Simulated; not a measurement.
## PtSe2/PtSe2 (1T bilayer): band gap by G0W0 on PBE

How far does one-shot GW move the PBE gap of PtSe2/PtSe2 (1T bilayer)?

Calculated with an electronic-structure code; PBE, then G0W0 on it, plane waves, PAW.

## Step 1: The starting structure

The cell holds 6 atoms: 2 Pt and 4 Se. Its edges and angles: a = 3.750 Å, b = 3.750 Å, c = 43.900 Å, α = 90.0°, β = 90.0°, γ = 120.0°. It derives from Pt1Se2. Regions: layer 1 (PtSe2), 3 atoms (1 Pt and 2 Se); layer 2 (PtSe2), 3 atoms (1 Pt and 2 Se). Vacuum lies along c.

The start is a generated structure, not a measured one. At the settings of the band run the largest force is still 0.11 eV/Å. Spin-orbit coupling is left out unless a step names it. The Coulomb interaction is cut off across the vacuum.

## Step 2: Relaxing the structure

Gaps follow bond lengths, so the structure is brought to rest first.

This step: DFT, PBE-D3(BJ), plane waves, PAW; PAW set soft_1.

input.yaml

```yaml
crystal:
  lattice:
    - [3.75, 0.0, 0.0]
    - [-1.875, 3.2475952642, 0.0]
    - [0.0, 0.0, 43.9]
  atoms:
    - { symbol: Pt, position: [0.0, 0.0, 0.4348519362] }
    - { symbol: Se, position: [0.3333333333, 0.6666666667, 0.4646924829] }
    - { symbol: Se, position: [0.6666666667, 0.3333333333, 0.4050113895] }
    - { symbol: Pt, position: [0.3333333333, 0.6666666667, 0.5651480638] }
    - { symbol: Se, position: [0.0, 0.0, 0.5949886105] }
    - { symbol: Se, position: [0.6666666667, 0.3333333333, 0.5353075171] }
  periodic: [true, true, false]
kpoints:
  mp_grid: { grid: [6, 6, 1] }
hamiltonian:
  xc: pbe
  dispersion: d3bj
  pseudopotentials: { kind: paw, paw: { folder: soft_1 } }
scf:
  occupations: { method: fermi_dirac, width: 0.02 }
relax:
  f_tol: 0.01
  max_steps: 100
  cell: {}
output:
  write_density: true
  write_potential: true
  elf: true
  volumetric_format: npy
```

Run with:

```sh
dft run input.yaml --threads 3 --pin off --max-ram 92160MiB --backend cuda --events-out ev --progress --plain --runs-dir out --devices 1 --max-vram 13GiB
```

Numbers of over 12 decimals in the logs are rounded to 6 here.

Log:

```text
GPUs: using 1 of 1 available (devices: 1).
Engine: dft, x86_64-unknown-linux-gnu
Pseudopotentials: kind: paw
Pseudopotential: Pt, paw, valence charge 18, recommended cutoff 420 eV (normal), soft_1/Pt.paw
Pseudopotential: Se, paw, valence charge 16, recommended cutoff 420 eV (normal), soft_1/Se.paw
Functional definition: PBE
  parameter kappa = 0.804
  parameter beta = 0.066725
  exchange = pbe_x(kappa = kappa, mu = beta*pi^2/3)
  correlation = pbe_c(beta = beta)
device memory: the entry about to start is reckoned to put 4.9 GiB on a device that reports 61.6 GiB free (of which the cap on the GPU budget leaves the run 13.0 GiB)
GPU FFT provider: cuFFT
GPU libraries: cuBLAS 13.8.2, cuFFT 12.4.0, cuSOLVER 12.3.4
Crystal: 6 atoms, lattice volume = 534.635 Å³
Basis set: ecut = 420 eV, 10527 PW (Γ), exchange–correlation on 54×54×600 points (8 copies of the dense FFT grid, shifted against one another)
Bands: 60, of which v1, the nominal top of the filled ones, is band 50 counted from 1 (49 counted from 0)
Symmetry: 6 space group operations
Space group: P3m1 (ITA 156), of the structure as read, at distance tolerance 8.1e-5 Å
k-points: 7 of 36 (time reversal used)
Non-local potential: Pt, projectors of the file, l = 0: 3, l = 1: 2, l = 2: 2, l = 3: 1
Non-local potential: Se, projectors of the file, l = 0: 2, l = 1: 2, l = 2: 3, l = 3: 1
PAW form: soft (Blöchl's): semilocal exchange-correlation on the pseudo side does not see the compensation charge
PAW one-centre angular grid: Pt, 590 points (default); XC on 64 Gauss nodes
PAW one-centre angular grid: Se, 590 points (default); XC on 64 Gauss nodes
Initial density: superposition of atomic densities (neutral atoms: chi_scale 0, normalization atom)
Initial wavefunctions: pseudopotential atomic-orbital guess
GPU buffer pool allocated for 218700 grid points (all kernels)
GPU transforms: local potential and band sums: pruned to the plane-wave sphere, on 25×25×300
Functional: x = pbe(κ = 0.804, μ = 0.219515), c = pbe(β = 0.066725)
SCF iter   1: F=—  HF=-46931.853120 eV  |F-HF|=—  |Δ(HF+E_count)|=         —  Δρ=3.90e-2  dr2=9.06e0  ethr=3.10e-3  ⟨swp⟩=13.9  Hψ=2190  notcnv=0
preconditioner: auto → Resta (q_TF=auto, 2.063 Å⁻¹)  ε∞=2.3  [insulator: Δε(μ)=1.439 eV  Ē_g=9.335 eV  σ=0.020 eV  W_gap=1.00  n_scr=94 (ndim 8)  ℏωp=10.7 eV  f_vac=0.730  D(μ)=0.00/eV (n_scr^D=0)  ε∞_Penn≈2.3  vacuum switching on, ρ_ref=6.3e-3 e/Å³]
SCF iter   2: F=—  HF=-46931.254733 eV  |F-HF|=—  |Δ(HF+E_count)|=   5.98e-1  Δρ=2.26e-2  dr2=5.37e0  ethr=3.10e-3  ⟨swp⟩=4.1  Hψ=1036  notcnv=0  defer=42
SCF iter   3: F=—  HF=-46930.277326 eV  |F-HF|=—  |Δ(HF+E_count)|=   9.77e-1  Δρ=9.09e-3  dr2=1.91e-1  ethr=3.10e-3  ⟨swp⟩=3.0  Hψ=775  notcnv=0  defer=30
SCF iter   4: F=—  HF=-46930.298610 eV  |F-HF|=—  |Δ(HF+E_count)|=   2.13e-2  Δρ=3.36e-3  dr2=8.54e-1  ethr=1.91e-4  ⟨swp⟩=4.6  Hψ=833  notcnv=0  defer=34
SCF iter   5: F=—  HF=-46930.242436 eV  |F-HF|=—  |Δ(HF+E_count)|=   5.62e-2  Δρ=9.06e-4  dr2=3.50e-2  ethr=1.91e-4  ⟨swp⟩=4.4  Hψ=707  notcnv=0  defer=34
SCF iter   6: F=—  HF=-46930.241196 eV  |F-HF|=—  |Δ(HF+E_count)|=   1.24e-3  Δρ=6.68e-4  dr2=2.25e-2  ethr=3.50e-5  ⟨swp⟩=3.6  Hψ=703  notcnv=0  defer=34
SCF iter   7: F=—  HF=-46930.239924 eV  |F-HF|=—  |Δ(HF+E_count)|=   1.27e-3  Δρ=2.77e-4  dr2=2.70e-4  ethr=2.25e-5  ⟨swp⟩=3.1  Hψ=558  notcnv=0  defer=34
SCF iter   8: F=—  HF=-46930.239944 eV  |F-HF|=—  |Δ(HF+E_count)|=   1.98e-5  Δρ=9.95e-5  dr2=1.64e-4  ethr=2.70e-7  ⟨swp⟩=3.1  Hψ=721  notcnv=0  defer=34
SCF iter   9: F=—  HF=-46930.239766 eV  |F-HF|=—  |Δ(HF+E_count)|=   1.77e-4  Δρ=5.56e-5  dr2=3.49e-5  ethr=1.64e-7  ⟨swp⟩=3.1  Hψ=628  notcnv=0  defer=34
SCF iter  10: F=—  HF=-46930.240032 eV  |F-HF|=—  |Δ(HF+E_count)|=   2.66e-4  Δρ=2.03e-5  dr2=2.31e-6  ethr=3.49e-8  ⟨swp⟩=3.0  Hψ=640  notcnv=0  defer=34
SCF iter  11: F=—  HF=-46930.240035 eV  |F-HF|=—  |Δ(HF+E_count)|=   2.42e-6  Δρ=6.27e-6  dr2=3.02e-7  ethr=2.31e-9  ⟨swp⟩=3.0  Hψ=740  notcnv=0  defer=34
SCF iter  12: F=-46930.240035 eV  HF=-46930.240035 eV  |F-HF|=4.05e-8  |Δ(HF+E_count)|=   2.95e-7  Δρ=2.70e-6  dr2=5.43e-8  ethr=1.00e-10  ⟨swp⟩=14.1  Hψ=3670  notcnv=0
SCF 1 converged in 12 iterations: F = -46930.240035 eV  dr2 = 5.43e-8
  greatest PAW one-centre occupation: 1.000 electrons in one spin orbital (limit 2), on the Pt atom at site 0 (counted from 0), in its partial waves of l = 0
relax step   1: F+E_penalty+E_count = -46930.24003525 eV  Δ(F+E_penalty+E_count) = +0.000e0 eV  max|allowed force component| = 1.197e-1 eV/Å  Δτ_max = 0.0000 Å  P = -2.631 N/m  Ω = 534.635 Å³  fix = [c, alpha, beta]  reactions: c -0.000 N/m  (12 SCF iters, dr2 threshold 1.00e-7 eV, accepted)
[...]
relax step   2: F+E_penalty+E_count = -46930.30139375 eV  Δ(F+E_penalty+E_count) = -6.136e-2 eV  max|allowed force component| = 6.007e-2 eV/Å  Δτ_max = 0.1914 Å  P = +0.726 N/m  Ω = 520.571 Å³  energy of the carried Pulay correction = +8.558e-4 eV  fix = [c, alpha, beta]  reactions: c +0.000 N/m  (10 SCF iters, dr2 threshold 6.00e-7 eV, accepted)
[...]
relax step   3: F+E_penalty+E_count = -46930.29735158 eV  Δ(F+E_penalty+E_count) = +4.042e-3 eV  max|allowed force component| = 1.714e-1 eV/Å  Δτ_max = 0.1592 Å  P = +0.007 N/m  Ω = 527.469 Å³  energy of the carried Pulay correction = +4.333e-4 eV  fix = [c, alpha, beta]  (9 SCF iters, dr2 threshold 3.91e-7 eV, rejected (line search))
[...]
relax step   4: F+E_penalty+E_count = -46930.30414766 eV  Δ(F+E_penalty+E_count) = -2.754e-3 eV  max|allowed force component| = 2.207e-1 eV/Å  Δτ_max = 0.0796 Å  P = +0.922 N/m  Ω = 525.491 Å³  energy of the carried Pulay correction = +5.538e-4 eV  fix = [c, alpha, beta]  reactions: c +0.000 N/m  (15 SCF iters, accepted)
[...]
relax step   5: F+E_penalty+E_count = -46930.30826935 eV  Δ(F+E_penalty+E_count) = -4.122e-3 eV  max|allowed force component| = 1.028e-2 eV/Å  Δτ_max = 0.0190 Å  P = -0.121 N/m  Ω = 527.093 Å³  energy of the carried Pulay correction = +4.561e-4 eV  fix = [c, alpha, beta]  reactions: c -0.000 N/m  (8 SCF iters, dr2 threshold 6.00e-7 eV, accepted)
[...]
relax step   6: F+E_penalty+E_count = -46930.30840745 eV  Δ(F+E_penalty+E_count) = -1.381e-4 eV  max|allowed force component| = 1.815e-3 eV/Å  Δτ_max = 0.0054 Å  P = -0.006 N/m  Ω = 526.585 Å³  energy of the carried Pulay correction = +4.871e-4 eV  fix = [c, alpha, beta]  reactions: c -0.000 N/m  (8 SCF iters, dr2 threshold 1.09e-8 eV, accepted)
[...]
relax step   7: F+E_penalty+E_count = -46930.30790864 eV  Δ(F+E_penalty+E_count) = +4.988e-4 eV  max|allowed force component| = 1.864e-3 eV/Å  Δτ_max = 0.0000 Å  P = -0.005 N/m  Ω = 526.585 Å³  fix = [c, alpha, beta]  reactions: c -0.000 N/m  stress off target by 4.55e-3 N/m on what of the cell is left free  SCF on the basis re-selected at this cell (its energy is not comparable with the rows above)  (8 SCF iters)
basis re-selected at this cell: Δ(F+E_penalty+E_count) = +4.988e-4 eV, ΔP = +0.002 N/m vs the last step (what re-selecting the basis moved, of the pressure what is left beyond the Pulay correction that the steps carried, after the strain that the cell walked since its last selection, with what the two solves' SCF thresholds leave and, on support functions, any second-order correction that the steps lacked; it is no measure of the basis error at this ecutwfc). The dense FFT grid was sized anew with the basis: this SCF ran on 25×25×300 points, the steps before it on 27×27×300, so part of this shift can come from that change (see relax.cell in the input reference). [rest of the remark cut]
SCF converged after 8 iterations
Free energy (F): -46930.307909 eV
Harris-Foulkes:  -46930.307909 eV  (|F-HF|=7.64e-10)
Internal energy: -46930.307909 eV  (E = F + TS)
E sigma→0 (E₀):  -46930.307909 eV
Fermi energy:    -4.722050 eV
--- Per-component energies (eV) ---
  E_band       = -3699.980557
  E_kinetic    = 1633.910174
  E_local      = -594181.047871  (includes V_loc(G=0)·N_el)
  E_nonlocal   = -1008.708244
  E_hartree    = 296075.054152
  E_xc         = -804.893507
  E_vxc        = -904.087387  (∫ρ·V_xc dr)
  E_paw        = -27489.006376  (= ΣΔE_a)
  E_vpaw       = -1390.156654  (= ΣTr[D̂ρ^β])
  E_aug_tail   = 0.000798  (compensation charges beyond the density's cutoff)
  E_ewald      = 278846.626734
  E_disp       = -2.243769  (pairwise vdW)
  E_smearing   = -0.000000  (= −TS)
  E_closure    = -0.000000  (closes the sum)
  Σ components = -46930.307909   (vs F -46930.307909, Δ=0.00e0)
--- Forces (eV/Å), atoms counted from 1 ---
  atom   1  Pt     0.00000000     0.00000000     0.00181077
  atom   2  Se     0.00000000     0.00000000     0.00103636
  atom   3  Se    -0.00000000    -0.00000000    -0.00116753
  atom   4  Pt     0.00000000     0.00000000    -0.00086865
  atom   5  Se    -0.00000000    -0.00000000     0.00105304
  atom   6  Se     0.00000000     0.00000000    -0.00186390
  max |Σ_I F_I| component: 9.30e-8 eV/Å
--- 2D stress c σ (N/m, compression-positive) ---
       -0.004553       0.000000      -0.000000
        0.000000      -0.004553       0.000000
       -0.000000       0.000000      -0.000000
  P = ½ c Tr σ = -0.0046 N/m
--- Band table (eV; the first three rows and the last of 7) ---
  k-point 0: bands = [... 46 lower, -5.8950, -5.6517, -5.6517, -5.2797, -2.9349, -2.9349, -2.6362, -2.6362, ... 6 higher]
  k-point 1: bands = [... 46 lower, -5.9735, -5.8551, -5.6986, -5.1621, -4.0505, -3.7270, -3.2915, -2.8989, ... 6 higher]
  k-point 2: bands = [... 46 lower, -6.7250, -6.4756, -6.4536, -6.0531, -4.1712, -3.4055, -3.3977, -2.8894, ... 6 higher]
  k-point 6: bands = [... 46 lower, -6.9147, -6.7126, -6.5367, -6.5257, -4.3035, -3.9984, -3.8890, -3.3531, ... 6 higher]
  ° read free of the cell's end (the report's vacuum.weakly_bound_levels)
--- Relaxed structure (6 steps of the walk, 5 accepted, 1 SCFs on fresh bases) ---
  F+E_penalty+E_count = -46930.30790864 eV   max|allowed force component| = 1.864e-3 eV/Å   (the final SCF, on the basis selected at the relaxed cell)
  cell:  # Å, volume = 526.5846 Å³
    - [3.721658, 0, 0]
    - [-1.860829, 3.223051, 0]
    - [0, 0, 43.9]
  atoms:
    - { symbol: Pt, position: [9.694356678805842e-18, 2.7698161939445258e-18, 0.440389] }
    - { symbol: Se, position: [0.333333, 0.666667, 0.470071] }
    - { symbol: Se, position: [0.666667, 0.333333, 0.410290] }
    - { symbol: Pt, position: [0.333333, 0.666667, 0.559677] }
    - { symbol: Se, position: [-9.149724331520076e-18, -2.614206951862883e-18, 0.589763] }
    - { symbol: Se, position: [0.666667, 0.333333, 0.529811] }
```

The job ended after 21 s (1 × NVIDIA H100 80GB HBM3 (shared by 6 runs) with 3 threads of AMD EPYC 7R13 (Zen 3), shared host; peak memory 1.1 GiB).

Relaxation path:

```
step  energy less that of the first step (eV)  largest force component (eV/Å)  volume (Å³)
   1                                   0.0000                          0.1197       534.64
   2                                  -0.0614                          0.0601       520.57
   3                                  -0.0573                          0.1714       527.47
   4                                  -0.0641                          0.2207       525.49
   5                                  -0.0682                          0.0103       527.09
   6                                  -0.0684                          0.0018       526.58
  7*                                  -0.0679                          0.0019       526.58
```

Relaxation steps marked * repeat the geometry before them on a plane-wave basis chosen anew for their cell, so energy and pressure can jump there. Relaxation step 3 was tried and not accepted.

Forces are held to the 6 operations that the run works with; a distortion that breaks them can't arise in this run.

```
cell as run  before  after  change
      a (Å)   3.750  3.722  -0.8 %
      b (Å)   3.750  3.722  -0.8 %
```

The atoms that moved most (Å, along periodic axes as changes of fractional coordinates times the final cell, across vacuum about the mean position):

```
atom     dx     dy      dz  length
 Pt1  0.000  0.000   0.243   0.243
 Se6  0.000  0.000  -0.241   0.241
 Pt4  0.000  0.000  -0.240   0.240
 Se2  0.000  0.000   0.236   0.236
 Se3  0.000  0.000   0.232   0.232
 Se5  0.000  0.000  -0.229   0.229
```

Final coordinates:

```xyz
6
Lattice="3.7217 0.0000 0.0000 -1.8608 3.2231 0.0000 0.0000 0.0000 43.9000" Properties=species:S:1:pos:R:3
Pt    0.0000    0.0000   19.3331
Se    0.0000    2.1487   20.6361
Se    1.8608    1.0744   18.0117
Pt    0.0000    2.1487   24.5698
Se    0.0000    0.0000   25.8906
Se    1.8608    1.0744   23.2587
```

## Step 3: Bands along the symmetry lines

The cheap functional maps the bands first; the places of the edges decide which points the dearer methods must see.

This step: DFT, PBE, plane waves, PAW; PAW set soft_1.

The cell differs from the one that the last finished run ended in (c 43.900 → 39.000 Å).

input.yaml

```yaml
crystal:
  lattice:
    - [3.7216582853, 0.0, 0.0]
    - [-1.8608291427, 3.2230506193, 0.0]
    - [0.0, 0.0, 39.0]
  atoms:
    - { symbol: Pt, position: [0.0, 0.0, 0.4328692957] }
    - { symbol: Se, position: [0.3333333333, 0.6666666667, 0.4662805225] }
    - { symbol: Se, position: [0.6666666667, 0.3333333333, 0.3989890657] }
    - { symbol: Pt, position: [0.3333333333, 0.6666666667, 0.5671446757] }
    - { symbol: Se, position: [0.0, 0.0, 0.6010109343] }
    - { symbol: Se, position: [0.6666666667, 0.3333333333, 0.5335265406] }
  periodic: [true, true, false]
kpoints:
  mp_grid: { grid: [6, 6, 1] }
  band_path:
    path:
      - [0, 0, 0]
      - [0.5, 0, 0]
      - [0.3333333333333, 0.3333333333333, 0]
      - [0, 0, 0]
    npoints: 10
hamiltonian:
  xc: pbe
  pseudopotentials: { kind: paw, paw: { folder: soft_1 } }
scf:
  occupations: { method: fermi_dirac, width: 0.02 }
  n_extra_bands: 6
output:
  eigenvalues: true
  forces: true
  stress: true
  write_density: true
  write_potential: true
  elf: true
  volumetric_format: npy
```

Log:

```text
[...]
GPUs: using 1 of 1 available (devices: 1).
[...]
GPU FFT provider: cuFFT
GPU libraries: cuBLAS 13.8.2, cuFFT 12.4.0, cuSOLVER 12.3.4
Crystal: 6 atoms, lattice volume = 467.809 Å³
Basis set: ecut = 420 eV, 9215 PW (Γ), exchange–correlation on 50×50×540 points (8 copies of the dense FFT grid, shifted against one another)
Bands: 56, of which v1, the nominal top of the filled ones, is band 50 counted from 1 (49 counted from 0)
Symmetry: 6 space group operations
[...]
k-points: 7 of 36 (time reversal used)
[...]
GPU buffer pool allocated for 168750 grid points (all kernels)
[...]
SCF iter   1: F=—  HF=-46929.630638 eV  |F-HF|=—  |Δ(HF+E_count)|=         —  Δρ=4.12e-2  dr2=8.74e0  ethr=3.10e-3  ⟨swp⟩=12.7  Hψ=2002  notcnv=0
[...]
SCF iter  12: F=-46928.064126 eV  HF=-46928.064126 eV  |F-HF|=4.63e-8  |Δ(HF+E_count)|=   1.63e-7  Δρ=1.43e-6  dr2=1.45e-8  ethr=1.00e-10  ⟨swp⟩=25.1  Hψ=3886  notcnv=0
SCF 1 converged in 12 iterations: F = -46928.064126 eV  dr2 = 1.45e-8
  Residual-converged pass: ⟨swp⟩=1.0  Hψ=420  notcnv=0  max |occ|·‖R‖ = 7.0e-9 eV (tolerance 1.0e-8 eV)  dr2=1.45e-8  dr2_onsite=1.09e-9  max |Δocc| = 3.7e-20
[...]
NSCF: frozen V_eff on 31 k-points
WARN: The input density's exchange-correlation potential varies sharply where the density is thin. Do not read a vacuum level from v_tot or v_xc, or from such a field of the output density. On a cell that repeats whose density bears no net charge and no dipole along the vacuum's axis use v_es (v_loc + v_h of the components); under efield.dipole_correction with no amplitude use v_es + v_field, which holds any external [...]
SCF converged after 12 iterations
Free energy (F): -46928.064126 eV
[...]
Internal energy: -46928.064126 eV  (E = F + TS)
E sigma→0 (E₀):  -46928.064126 eV
Fermi energy:    -4.722077 eV
[...]
--- Forces (eV/Å), atoms counted from 1 ---
  atom   1  Pt     0.00000000     0.00000000    -0.10023155
  atom   2  Se     0.00000000    -0.00000000    -0.04931036
  atom   3  Se    -0.00000000     0.00000000    -0.10761615
  atom   4  Pt     0.00000000     0.00000000     0.09679944
  atom   5  Se    -0.00000000    -0.00000000     0.10746252
  atom   6  Se     0.00000000    -0.00000000     0.05290072
  max |Σ_I F_I| component: 4.61e-6 eV/Å
--- 2D stress c σ (N/m, compression-positive) ---
        3.068735       0.000000       0.000000
        0.000000       3.068735       0.000000
        0.000000       0.000000       0.000000
  P = ½ c Tr σ = 3.0687 N/m
--- Band table (eV; the first three rows and the last of 7) ---
  k-point 0: bands = [... 46 lower, -5.8950, -5.6517, -5.6517, -5.2797, -2.9349, -2.9349, -2.6362, -2.6362, ... 2 higher]
  k-point 1: bands = [... 46 lower, -5.9735, -5.8551, -5.6986, -5.1621, -4.0505, -3.7270, -3.2916, -2.8990, ... 2 higher]
  k-point 2: bands = [... 46 lower, -6.7250, -6.4756, -6.4536, -6.0531, -4.1712, -3.4055, -3.3977, -2.8894, ... 2 higher]
  k-point 6: bands = [... 46 lower, -6.9147, -6.7126, -6.5368, -6.5258, -4.3036, -3.9984, -3.8890, -3.3532, ... 2 higher]
```

The job ended after 12 s (1 × NVIDIA H100 80GB HBM3 (shared by 6 runs) with 3 threads; peak memory 1.1 GiB; 10 s of CPU time).

This step gave:

```
filled bands                    : 50
gap                             : 0.4395 eV
valence top at                  : k = (0.067, 0.067, 0.000)
conduction bottom at            : k = (0.250, 0.000, 0.000)
least direct gap                : 1.076 eV
cell height                     : 39.00 Å
thickness between outer atoms   : 7.879 Å
ionisation potential (top face) : 4.900 eV
electron affinity (top face)    : 4.461 eV
```

The gap is indirect, with the least direct gap 0.64 eV higher.

Electronic bands along the path, in eV, zero at the top of the highest nominally filled band:

```
  point  band 47  band 48  band 49  band 50  band 51  band 52  band 53  band 54
      Γ    -0.95    -0.70    -0.70    -0.33     2.01     2.01     2.31     2.31
halfway    -1.30    -1.09    -1.02    -0.72     0.44     1.34     1.54     1.99
      M    -2.65    -2.46    -2.37    -1.96     1.51     1.62     1.75     2.20
halfway    -2.09    -1.98    -1.75    -1.60     0.93     1.13     1.53     1.78
      K    -1.97    -1.76    -1.59    -1.58     0.65     0.95     1.06     1.60
halfway    -1.56    -1.31    -0.92    -0.65     0.75     0.92     1.18     1.75
      Γ    -0.95    -0.70    -0.70    -0.33     2.01     2.01     2.31     2.31
```

Valence density in the ca plane at fractional y = 0.000, with atoms of Pt and Se within 0.2 Å of it. It is the smooth field of the valence electrons, not physical close to the nuclei.

Ten steps, logarithmic in the rise over the least value, from '0' (0 e/Å³) to '9' (42 e/Å³), each cell a mean:
```
00000000000000000000025665310000000000013785
00000000000000000000013453210000000000012332
00000000000000000000111221110000000000111111
00000000000000000000111111111000001111111000
00000000000000000001111000111000011111111000
00000000000000000001111001111000011111111000
00000000000000000000111111110000000111111110
00000000000000000000012332110000000000011221
00000000000000000000024665210000000000012563
00000000000000000000125676310000000000014996
```
Columns run along c (16.0 Å, from fractional 0.21 to 0.62 of the cell), rows up along a (3.7 Å). Atoms in or near the plane, at fractional coordinates: Pt at (0.43, 0.00), Se at (0.60, 0.00).

ELF in the ca plane at fractional y = 0.000, with atoms of Pt and Se within 0.2 Å of it. It is the smooth field of the valence electrons, not physical close to the nuclei.

Ten even steps from '0' (0.00) to '9' (0.80), each cell a mean:
```
00000000000000000001346776532000000001377438
00000000000000000012334665332100011111368889
00000000000000001345543343455310134432247888
00000000000000024677764224677521367753334444
00000000000000125788774224678631478864333211
00000000000000124788774224677621478864333322
00000000000000012456654333566411256643335677
00000000000000000123433554343200123322258999
00000000000000000001345676432100000001378669
00000000000000000001357777632000000001376227
```
Columns run along c (16.0 Å, from fractional 0.21 to 0.62 of the cell), rows up along a (3.7 Å). Atoms in or near the plane, at fractional coordinates: Pt at (0.43, 0.00), Se at (0.60, 0.00).

[end of part 1 of 2]

[Paths, hosts, dates, memory and timing lines, banners, echoed tables and standing remarks are left out of the program output.]

[Logs are printed without paths, hosts, clocks, repeated set-up lines and the standing remarks that a program may print on its own settings, such as how far it seeks lower states.]

[Runs of the session that timed out or met a known fault of the program may be left out.]

[Cells called generated may have been cut or substituted from an entry of the Crystallography Open Database or the Materials Project.]

[Hosts, paths, dates, database ids (printed as entryN), source tags and the programs' standing remarks are cut or masked in the printed files.]
